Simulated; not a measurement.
## Decaying states in the gap of KLiMgF4

Aim: relax a made-up compound, KLiMgF4, and see how good a tunnel barrier it would be. It is built by putting Li for part of the K in the K2MgF4 structure of space group I4/mmm, with the volume rescaled by atomic radii. The parent structure comes from the Materials Project.

Main program and level: unnamed code; PBE DFT, plane waves, PAW files, in the first sound run; inputs show where later runs differ.

Report form: the programs' logs are mostly left out.

The structure was built from a prototype and need not be the compound's stable phase.

## Step 1: Starting point

It takes space group I4mm (No. 107, tetragonal). Conventional cell: a = 3.692 Å, b = 3.692 Å, c = 12.252 Å, α = 90.00°, β = 90.00°, γ = 90.00°. Nearest to Li lie 1 F at 2.45 Å. K has 9 F at 2.45 to 2.61 Å nearest. Nearest to Mg lie 6 F at 1.85 to 1.87 Å. Nearest to F lie 2 Mg at 1.85 Å and 2 K at 2.58 Å and 2 Li at 2.58 Å. Nearest to F lie 1 Mg at 1.87 Å and 1 Li at 2.45 Å and 4 K at 2.61 Å. F has 1 Mg at 1.87 Å and 1 K at 2.45 Å nearest. It derives from K2MgF4. Li for part of the K in the K2MgF4 structure of space group I4/mmm. Farther neighbours and most contacts between anions are not listed.

## Step 2: Relaxing the new crystal

The substituted atoms don't fit the parent's cell, so cell and atoms relax together. A small smearing keeps the run stable in case the gap closes on the way.

input.yaml

```yaml
crystal:
  lattice:
    - [-1.8459704117, 1.8459704117, 6.1260549683]
    - [1.8459704117, -1.8459704117, 6.1260549683]
    - [1.8459704117, 1.8459704117, -6.1260549683]
  atoms:
    - { symbol: Li, position: [0.6476623, 0.6476623, 0.0] }
    - { symbol: K, position: [0.3523377, 0.3523377, 0.0] }
    - { symbol: Mg, position: [0.0, 0.0, 0.0] }
    - { symbol: F, position: [0.5, 0.0, 0.5] }
    - { symbol: F, position: [0.0, 0.5, 0.5] }
    - { symbol: F, position: [0.84752808, 0.84752808, 0.0] }
    - { symbol: F, position: [0.15247192, 0.15247192, 0.0] }
kpoints:
  mp_grid: { grid: [8, 8, 8] }
scf:
  occupations: { method: gaussian, width: 0.03 }
hamiltonian:
  xc: pbe
output:
  forces: true
  stress: true
relax:
  f_tol: 0.02
  max_steps: 60
  cell: {}
```

The run is started by

```bash
$ dft run input.yaml --threads 2 --pin off --max-ram 4096MiB --backend cpu --events-out ev --progress --plain --runs-dir out
```

Wall time 72 s (2 threads of Intel Xeon 6975P-C (Granite Rapids), shared host); peak memory 0.51 GiB.

The steps of the relaxation (22 of 23):

```tsv
step	energy less that of the first step (eV)	largest force component (eV/Å)	pressure (GPa)	volume (Å³)
1	0.0000	2.2298	14.98	83.50
2	-0.4771	1.2834	7.38	88.77
3	-0.6861	0.3254	1.05	93.74
4	-0.6928	0.1676	-0.46	95.69
5	-0.7004	0.0753	-0.07	95.00
6	-0.7015	0.0570	0.03	94.81
7	-0.7052	0.0835	0.29	94.25
8	-0.7348	0.2651	2.66	90.59
9	-0.8026	0.1266	-0.25	95.04
10	-0.4963	2.7276	3.76	93.29
11	-0.8055	0.0770	-0.02	94.73
13	-0.8074	0.0388	-0.06	95.02
14	-0.8079	0.0281	0.08	94.96
15	-0.8072	0.0570	-0.11	95.13
16	-0.8079	0.0038	0.01	95.00
17*	-0.9020	0.0041	1.69	95.00
18	-0.9058	0.0966	-0.15	98.24
19	-0.9090	0.0458	0.05	97.87
20	-0.9088	0.0040	0.00	97.93
21*	-0.9198	0.0042	0.06	97.93
22	-0.9195	0.0056	0.00	98.06
23*	-0.9198	0.0056	0.00	98.06
```

Relaxation steps marked * repeat the geometry before them on a plane-wave basis chosen anew for their cell, so energy and pressure can jump there. Other such steps can lie between the rows shown. Relaxation steps 10, 15 were tried and not accepted.

Forces are held to the 8 operations that the run works with; a distortion that breaks them can't arise in this run.

```tsv
conventional cell, symmetrised	before	after	change
a (Å)	3.692	3.961	+7.3 %
b (Å)	3.692	3.961	+7.3 %
c (Å)	12.252	12.501	+2.0 %
volume (Å³/atom)	11.93	14.01	+17.4 %
```

The atoms that moved most (Å, as changes of fractional coordinates times the final cell):

```tsv
atom	dx	dy	dz	length
F6	0.000	0.000	-0.334	0.334
Li1	0.000	0.000	0.324	0.324
F7	0.000	0.000	0.060	0.060
F4	0.000	0.000	-0.036	0.036
F5	0.000	0.000	-0.036	0.036
Mg3	0.000	0.000	0.025	0.025
```

Numbers from this step:

| Item | Value |
| --- | --- |
| free energy | -6909.7296 eV |
| Fermi energy | 3.894 eV |
| pressure | -5.40e-4 GPa |

The largest force component on a free atom ends at 0.0056 eV/Å.

## Step 3: The bulk crystal and its band edges

The energy window and the wavevectors of the next steps follow from the band edges, so these are searched first, off the mesh as well.

input.yaml

```yaml
crystal:
  lattice:
    - [-1.9804428776, 1.9804428776, 6.2502874921]
    - [1.9804428776, -1.9804428776, 6.2502874921]
    - [1.9804428776, 1.9804428776, -6.2502874921]
  atoms:
    - { symbol: Li, position: [0.6736170368, 0.6736170368, 0.0] }
    - { symbol: K, position: [0.3521229386, 0.3521229386, 0.0] }
    - { symbol: Mg, position: [0.0020087541, 0.0020087541, 0.0] }
    - { symbol: F, position: [0.4970819931, -0.0029180069, 0.5] }
    - { symbol: F, position: [-0.0029180069, 0.4970819931, 0.5] }
    - { symbol: F, position: [0.8208355108, 0.8208355108, 0.0] }
    - { symbol: F, position: [0.1572517734, 0.1572517734, 0.0] }
kpoints:
  mp_grid: { grid: [10, 10, 10] }
  band_path: { path: [VBM, CBM], npoints: 30 }
scf:
  occupations: { method: fixed }
hamiltonian:
  xc: pbe
output:
  eigenvalues: true
  write_potential: true
  write_density: true
  volumetric_format: npy
```

It took 13 s on 2 threads; peak memory 0.55 GiB.

This step gave:

```yaml
free_energy: -6909.7300 eV
fermi_energy: 0.8400 eV
gap_on_the_k_mesh: 6.108 eV
gap_on_path: 6.108 eV, by band count; negative where bands overlap
direct_gap_on_path: 6.279 eV
edge_places_on_path: 0, 1.123 1/A along the path
```

The electronic bands at the labelled points (eV, zero at the Fermi level (highest filled level under fixed occupations); v1 is the highest filled band, c1 the lowest empty one):

```tsv
point	v4	v3	v2	v1	c1
VBM	-0.53	-0.26	-0.07	0.00	9.48
halfway	-0.51	-0.39	-0.19	-0.15	7.64
CBM	-0.50	-0.30	-0.17	-0.17	6.11
```

The searched edges give 6.11 eV, as on the mesh.

## Step 4: Decaying states in the gap, plane (110), k-mesh 8×8×8

This step: PBE DFT, plane waves, PAW files; complex bands by layer matching along the plane's normal.

The same crystal is laid in a cell whose first two vectors span the (110) plane (indices of the standard conventional cell, whose axes can be ordered otherwise than in the bulk input). At fixed energy and wavevector in the plane the solver finds all kz, real and complex. A few wavevectors are listed, (0, 0) and (-0.0417, -0.0208) in units of the plane's reciprocal vectors; the slowest state needn't be among them.

input.yaml

```yaml
crystal:
  lattice:
    - [5.601538354, 0.0, 0.0]
    - [2.800769177, 6.250287492, 0.0]
    - [2.800769177, 0.0, 2.800769177]
  atoms:
    - { symbol: Li, position: [0.3263829632, 0.3472340736, 0.0] }
    - { symbol: K, position: [0.6478770614, 0.7042458772, 0.0] }
    - { symbol: Mg, position: [0.9979912459, 0.0040175082, 0.0] }
    - { symbol: F, position: [0.0029180069, 0.9941639862, 0.5] }
    - { symbol: F, position: [0.5029180069, 0.9941639862, 0.5] }
    - { symbol: F, position: [0.1791644892, 0.6416710216, 0.0] }
    - { symbol: F, position: [0.8427482266, 0.3145035468, 0.0] }
kpoints:
  mp_grid: { grid: [8, 8, 8] }
scf:
  occupations: { method: fixed }
hamiltonian:
  xc: pbe
output:
  eigenvalues: true
  transmission:
    leads: [[0, 0]]
    kpoints: [[0.0, 0.0], [-0.0417, -0.0208]]
    e_range: [-1.0, 7.11]
    de: 0.14
```

Wall time 31 s (2 threads); peak memory 0.99 GiB; 61 s of CPU time.

This step gave:

```
level to which the leads are filled                       : 3.054 eV from the Fermi level
decay constant at the filling level, zone centre          : 0.5202 Å⁻¹
decay constant at the filling level, slowest listed point : 0.5202 Å⁻¹
```

K parallel (0, 0); values up to 1.5 1/Å, a degenerate pair printed once or twice; energies at which all values exceed this have no row. Im kz of the slowest decaying states against energy, zero at the highest filled level on the SCF mesh:

```tsv
energy (eV)	decay 1 (Å⁻¹)	decay 2 (Å⁻¹)	decay 3 (Å⁻¹)	decay 4 (Å⁻¹)
-1.00	0.244	0.318	0.333	0.694
-0.58	0.307	0.318	0.334	0.421
-0.16	0.0780	0.267	0.340	0.466
-0.02	0.167	0.238	0.404	0.646
0.26	0.339	0.374	0.453	0.489
0.54	0.394	0.464	0.543	0.547
0.96	0.449	0.546	0.595	0.617
1.38	0.484	0.602	0.631	0.657
1.80	0.507	0.643	0.657	0.685
2.22	0.520	0.674	0.677	0.704
2.64	0.524	0.691	0.698	0.718
2.92	0.522	0.699	0.711	0.724
3.34	0.513	0.708	0.727	0.731
3.76	0.497	0.714	0.735	0.738
4.18	0.471	0.717	0.735	0.746
4.60	0.435	0.718	0.732	0.751
5.02	0.384	0.716	0.727	0.753
5.44	0.313	0.712	0.718	0.751
5.72	0.244	0.707	0.711	0.749
6.14	0.697	0.698	0.742	0.897
6.56	0.680	0.685	0.731	0.858
6.98	0.659	0.668	0.715	0.816
```

K parallel (-0.0417, -0.0208); values up to 1.5 1/Å, a degenerate pair printed once or twice; energies at which all values exceed this have no row. Table of Im kz of the slowest decaying states by energy, zero at the highest filled level on the SCF mesh:

```tsv
energy (eV)	decay 1 (Å⁻¹)	decay 2 (Å⁻¹)	decay 3 (Å⁻¹)	decay 4 (Å⁻¹)
-1.000	0.244	0.324	0.329	0.693
-0.440	0.0405	0.141	0.258	0.412
-0.020	0.174	0.242	0.404	0.647
0.540	0.396	0.464	0.543	0.547
0.960	0.450	0.547	0.596	0.617
1.520	0.494	0.617	0.641	0.667
1.940	0.513	0.654	0.664	0.692
2.500	0.525	0.687	0.690	0.714
3.060	0.522	0.703	0.716	0.727
3.480	0.510	0.710	0.731	0.732
4.040	0.483	0.717	0.735	0.744
4.460	0.450	0.718	0.733	0.750
5.020	0.387	0.716	0.726	0.752
5.440	0.316	0.712	0.718	0.751
6.000	0.140	0.702	0.702	0.744
6.560	0.679	0.686	0.731	0.860
```

At the listed wavevectors the last open channel is at -0.02 eV and the next at +6.14 eV on the grid. At +3.06 eV, the grid energy nearest the filling level (the middle of the gap on the SCF mesh), the slowest state at the listed wavevectors decays with κ = 0.520 Å⁻¹, its amplitude falling by e over 1.9 Å. Through 1 nm of this crystal that state's transmission falls by exp(−2 × 0.520 Å⁻¹ × 10 Å) = 3.0e-5.

## Step 5: Decay over the two-dimensional zone

The listed points could miss the slowest state, so one energy near mid-gap is solved on a mesh of 8×6.

input.yaml, as its differences from that of step 4:

```diff
@@ -21,6 +21,2 @@
   eigenvalues: true
-  transmission:
-    leads: [[0, 0]]
-    kpoints: [[0.0, 0.0], [-0.0417, -0.0208]]
-    e_range: [-1.0, 7.11]
-    de: 0.14
+  transmission: { leads: [[0, 0]], kmesh: [8, 6], e_range: [3.05, 3.06], de: 0.05 }
```

It took 27 s on 2 threads; peak memory 0.87 GiB; 54 s of CPU time.

This step gave:

- least decay constant on the mesh: 0.5203 Å⁻¹

Slowest decay constant (1/Å; 0 where a channel is open) over k1 and k2. At 3.0500 eV from the Fermi level.

Ten even steps from '0' (0.520) to '9' (0.662):
```
99864446
98631136
97310137
96311368
96444689
98766678
```
Columns: k1 (b1) from -0.5 to 0.375; rows upwards: k2 (b2) from -0.5 to 0.333.

The least value on the mesh is 0.520 Å⁻¹ at +3.05 eV. At that energy the listed points give about 0.520 Å⁻¹ by interpolation, so the mesh holds no clearly slower state.

## Step 6: Complex bands, plane (001), k-mesh 6×6×6

The same for the (001) plane, at (0, 0), (-0.4792, 0.4792) and (0.5, 0), to see how the decay depends on direction.

input.yaml

```yaml
crystal:
  lattice:
    - [3.960885755, 0.0, 0.0]
    - [0.0, 3.960885755, 0.0]
    - [1.980442878, 1.980442878, 6.250287492]
  atoms:
    - { symbol: Li, position: [0.3263829632, 0.3263829632, 0.3472340736] }
    - { symbol: K, position: [0.6478770614, 0.6478770614, 0.7042458772] }
    - { symbol: Mg, position: [0.9979912459, 0.9979912459, 0.0040175082] }
    - { symbol: F, position: [0.0029180069, 0.5029180069, 0.9941639862] }
    - { symbol: F, position: [0.5029180069, 0.0029180069, 0.9941639862] }
    - { symbol: F, position: [0.1791644892, 0.1791644892, 0.6416710216] }
    - { symbol: F, position: [0.8427482266, 0.8427482266, 0.3145035468] }
kpoints:
  mp_grid: { grid: [6, 6, 6] }
scf:
  occupations: { method: fixed }
hamiltonian:
  xc: pbe
output:
  eigenvalues: true
  transmission:
    leads: [[0, 0]]
    kpoints: [[0.0, 0.0], [-0.4792, 0.4792], [0.5, 0.0]]
    e_range: [-1.0, 7.11]
    de: 0.14
```

Elapsed: 16 s, on 2 threads; peak memory 0.51 GiB; 22 s of CPU time.

Numbers from this step:

- free energy: -6909.7301 eV
- decay constant at the filling level, zone centre: 0.5733 Å⁻¹
- decay constant at the filling level, slowest listed point: 0.5733 Å⁻¹

K parallel (0, 0); values up to 1.5 1/Å, a degenerate pair printed once or twice; energies at which all values exceed this have no row. Im kz of the slowest decaying states against energy, zero at the highest filled level on the SCF mesh:

```tsv
energy (eV)	decay 1 (Å⁻¹)	decay 2 (Å⁻¹)	decay 3 (Å⁻¹)	decay 4 (Å⁻¹)
-1.000	0.155	0.613	0.847	0.859
-0.440	0.155	0.684	0.919	1.10
-0.020	0.304	0.405	0.941	1.02
0.540	0.462	0.717	1.06	1.07
0.960	0.522	0.828	1.09	1.10
1.520	0.566	0.930	1.09	1.10
1.940	0.582	0.990	1.09	1.10
2.500	0.586	1.08	1.08	1.09
3.060	0.573	1.06	1.07	1.12
3.480	0.554	1.05	1.06	1.13
4.040	0.515	1.04	1.04	1.14
4.460	0.475	1.02	1.03	1.14
5.020	0.402	0.986	1.01	1.14
5.440	0.325	0.960	0.992	1.14
6.000	0.136	0.921	0.970	1.13
6.560	0.877	0.946	1.12	-
```

K parallel (-0.4792, 0.4792); values up to 1.5 1/Å, a degenerate pair printed once or twice; energies at which all values exceed this have no row. Table of Im kz of the slowest decaying states by energy, zero at the highest filled level on the SCF mesh:

```tsv
energy (eV)	decay 1 (Å⁻¹)	decay 2 (Å⁻¹)	decay 3 (Å⁻¹)	decay 4 (Å⁻¹)
-1.00	0.249	0.256	0.502	0.506
-0.72	0.476	0.480	-	-
-0.30	0.0842	0.0856	0.666	-
-0.02	0.763	-	-	-
0.26	0.372	0.373	0.837	-
0.54	0.508	0.509	0.904	-
0.96	0.636	0.638	1.01	1.47
1.24	0.699	0.700	1.13	1.35
1.52	0.750	0.751	1.12	1.14
1.94	0.813	0.815	1.06	1.06
2.22	0.848	0.851	1.04	1.04
2.50	0.880	0.883	1.03	1.03
2.78	0.910	0.913	1.02	1.03
3.20	0.950	0.957	1.01	1.02
3.48	0.976	0.997	1.02	1.45
3.76	1.00	1.01	1.01	1.44
4.04	1.01	1.02	1.03	1.42
4.46	1.00	1.01	1.07	1.08
4.74	0.995	1.00	1.12	1.12
5.02	0.989	0.993	1.18	1.21
5.44	0.980	0.983	1.25	1.33
5.72	0.972	0.975	1.24	1.30
6.00	0.965	0.968	1.26	1.28
6.28	0.957	0.960	1.13	1.16
6.70	0.943	0.947	1.00	1.01
6.98	0.925	0.936	0.939	0.949
```

K parallel (0.5, 0); values up to 1.5 1/Å, a degenerate pair printed once or twice; energies at which all values exceed this have no row. The Im kz of the slowest decaying states by energy, zero at the highest filled level on the SCF mesh:

```tsv
energy (eV)	decay 1 (Å⁻¹)	decay 2 (Å⁻¹)	decay 3 (Å⁻¹)	decay 4 (Å⁻¹)
-1.00	0.196	0.396	0.708	-
-0.72	0.278	0.405	0.614	-
-0.30	0.348	0.531	0.822	-
-0.02	0.450	0.671	0.940	-
0.26	0.662	0.788	1.19	1.28
0.54	0.785	0.858	0.988	1.48
0.96	0.912	0.929	0.958	-
1.24	0.961	0.964	0.974	1.49
1.52	0.971	0.992	1.03	1.47
1.94	0.988	1.02	1.14	1.39
2.22	0.999	1.04	1.24	1.30
2.50	1.01	1.06	1.15	1.40
2.78	1.02	1.07	1.11	1.44
3.20	1.03	1.08	1.09	1.47
3.48	1.03	1.08	1.09	1.48
3.76	1.03	1.07	1.10	1.49
4.04	1.03	1.07	1.10	1.49
4.46	1.04	1.07	1.10	1.50
4.74	1.05	1.11	1.49	-
5.02	1.06	1.11	1.49	-
5.44	1.07	1.11	1.46	-
5.72	1.10	1.11	1.37	-
6.00	1.00	1.10	1.19	1.35
6.28	0.920	1.10	1.17	1.38
6.70	0.828	1.09	1.22	1.30
6.98	0.770	1.09	1.25	-
```

At the listed wavevectors the last open channel is at -0.02 eV and the next at +6.14 eV on the grid. At +3.06 eV, the grid energy nearest the filling level (the middle of the gap on the SCF mesh), the slowest state at the listed wavevectors decays with κ = 0.573 Å⁻¹, its amplitude falling by e over 1.7 Å; the first such run, plane (110), gave 0.520 Å⁻¹.

## Step 7: Band edges at another level, cutoff 1500 eV

This step: PBE DFT, plane waves, JTH PAW files.

The edges again with JTH files, at the same atoms. Against that run the cutoff is 1500 eV against 420.

input.yaml

```yaml
crystal:
  lattice:
    - [-1.9804428776, 1.9804428776, 6.2502874921]
    - [1.9804428776, -1.9804428776, 6.2502874921]
    - [1.9804428776, 1.9804428776, -6.2502874921]
  atoms:
    - { symbol: Li, position: [0.6736170368, 0.6736170368, 0.0] }
    - { symbol: K, position: [0.3521229386, 0.3521229386, 0.0] }
    - { symbol: Mg, position: [0.0020087541, 0.0020087541, 0.0] }
    - { symbol: F, position: [0.4970819931, -0.0029180069, 0.5] }
    - { symbol: F, position: [-0.0029180069, 0.4970819931, 0.5] }
    - { symbol: F, position: [0.8208355108, 0.8208355108, 0.0] }
    - { symbol: F, position: [0.1572517734, 0.1572517734, 0.0] }
kpoints:
  mp_grid: { grid: [10, 10, 10] }
  band_path: { path: [VBM, CBM], npoints: 30 }
scf:
  occupations: { method: fixed }
hamiltonian:
  xc: pbe
  pseudopotentials: { kind: paw, source: jth }
output:
  eigenvalues: true
```

The job ended after 80 s (2 threads; peak memory 1.8 GiB; 2.6 min of CPU time).

This step gave:

```yaml
free_energy: -6909.5199 eV
fermi_energy: 1.018 eV
gap_on_the_k_mesh: 6.098 eV
gap_on_path: 6.098 eV, by band count; negative where bands overlap
direct_gap_on_path: 6.267 eV
```

Electronic bands along the path, in eV, zero at the Fermi level (highest filled level under fixed occupations); v1 is the highest filled band, c1 the lowest empty one:

```tsv
point	v4	v3	v2	v1	c1
VBM	-0.53	-0.25	-0.07	0.00	9.48
halfway	-0.51	-0.39	-0.19	-0.15	7.64
CBM	-0.50	-0.30	-0.17	-0.17	6.10
```

The searched edges give 6.10 eV, as on the mesh.

## Step 8: Complex bands at another level

This step: PBE DFT, plane waves, JTH PAW files; complex bands by layer matching along the plane's normal.

The complex bands at that level, over its own gap, at (0, 0) and (-0.0417, -0.0208).

input.yaml

```yaml
crystal:
  lattice:
    - [5.601538354, 0.0, 0.0]
    - [2.800769177, 6.250287492, 0.0]
    - [2.800769177, 0.0, 2.800769177]
  atoms:
    - { symbol: Li, position: [0.3263829632, 0.3472340736, 0.0] }
    - { symbol: K, position: [0.6478770614, 0.7042458772, 0.0] }
    - { symbol: Mg, position: [0.9979912459, 0.0040175082, 0.0] }
    - { symbol: F, position: [0.0029180069, 0.9941639862, 0.5] }
    - { symbol: F, position: [0.5029180069, 0.9941639862, 0.5] }
    - { symbol: F, position: [0.1791644892, 0.6416710216, 0.0] }
    - { symbol: F, position: [0.8427482266, 0.3145035468, 0.0] }
kpoints:
  mp_grid: { grid: [8, 8, 8] }
scf:
  occupations: { method: fixed }
hamiltonian:
  xc: pbe
  pseudopotentials: { kind: paw, source: jth }
output:
  eigenvalues: true
  transmission:
    leads: [[0, 0]]
    kpoints: [[0.0, 0.0], [-0.0417, -0.0208]]
    e_range: [-1.0, 7.1]
    de: 0.13
```

Run time: 0.32 s. Hardware: 2 threads; peak memory 0.28 GiB.

The input was rejected at the start.

The program's message: “Error: memory limit exceeded: the `transmission` phase of `transmission` needs 7.50 GiB against the run's memory maximum of 4.00 GiB; largest carriers: transmission 7.09 GiB, unmodelled-tail allowance …”

[end of part 1 of 2]

[Logs are printed without paths, hosts, clocks, repeated set-up lines and the standing remarks that a program may print on its own settings, such as how far it seeks lower states.]

[Hosts, paths, dates, database ids (printed as entryN), source tags and the programs' standing remarks are cut or masked in the printed files.]
